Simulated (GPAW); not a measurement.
# 2H-TiBr2 monolayer: dipole along the normal against field, fitted and tested on a withheld row

System: 2H-TiBr2 monolayer, 2 Br and 1 Ti in the cell. Cell as run: a = 3.466, b = 3.466, c = 21.391 Å, angles 90.0, 90.0, 120.0°, 3 atoms. From the study “Screening of a field by 2H-TiBr2 monolayer”.

Method: GPAW, PAW setups; layer in a repeated cell with vacuum, relaxation of atoms and in-plane cell; induced dipole against applied field (GPAW 26.7.0). Settings shared by all rows: cutoff 400 eV. The levels nearest the Fermi level on the mesh lie 0.792 eV apart, so the slab is gapped there: the smearing puts the Fermi level inside the gap, and from either face the ionisation energy is the work function plus 0.35 eV. Both are Kohn-Sham levels on the mesh, and semilocal gaps are too small, so the affinity tends to come out too large and the ionisation energy too small. The layer's cell and atoms come from the relaxation; spin-orbit coupling and temperature are left out.

Computed values, one withheld:

```
field (V/Å)  dipole along the normal (e·Å)
       -0.2                        -0.0596
       -0.1                        -0.0298
      -0.05                        -0.0149
          0                         0.0003
       0.05                              ?
        0.1                         0.0298
        0.2                         0.0596
        0.3                         0.0895
```

**Question.** What dipole along the normal should the row at field = 0.05 V/Å hold? Fit a suitable law to the other rows.

**Law.** In a weak field the induced dipole is proportional to the field, so the points should lie on a straight line whose intercept is the permanent dipole. In symbols, p = c0 + c1 F, with dipole along the normal in e·Å.

**Fit.** Least squares on 7 rows: the means are 0.0357143 for F and 0.0107 for the value; the sums about the means are Sxx = 0.183571 and Sxy = 0.05472. So c1 = Sxy/Sxx = 0.298086 and c0 = 0.0107 − c1 × 0.0357143 = 5.4086e-5.

```
field (V/Å)  computed       fit  computed − fit
       -0.2   -0.0596  -0.05956        -0.00004
       -0.1   -0.0298  -0.02975        -0.00005
      -0.05   -0.0149  -0.01485        -0.00005
          0    0.0003   0.00005         0.00025
        0.1    0.0298   0.02986        -0.00006
        0.2    0.0596   0.05967        -0.00007
        0.3    0.0895   0.08948         0.00002
```

The slope, 0.298 e Å²/V, is the response of the cell; times 14.40 eV Å it is a polarisability volume α of 4.29 Å³. Over the cell's area of 10.41 Å², 4πα/A = 5.18 Å, which in a slab model is d (1 − 1/ε).

**Prediction.** At field = 0.05 V/Å the law predicts 0.01496 e·Å. The computed value is 0.0149 e·Å, within one unit of its last digit of the prediction. The row lies between fitted rows, so this is an interpolation. The miss is of the size of the rounding of the printed values.

Wall times in the study that this comes from, which may hold more runs than are used here (GPAW, whole script, PBE, TiBr2, 3 atoms, k-mesh 9×9, cutoff 400 eV): 8 runs, 9.9 to 29 s each, on 1 thread of AMD EPYC 9R14 (Zen 4), shared host.

[Logs are printed without paths, hosts, clocks, repeated set-up lines and the standing remarks that a program may print on its own settings, such as how far it seeks lower states.]

[Hosts, paths, dates, database ids (printed as entryN), source tags and the programs' standing remarks are cut or masked in the printed files.]
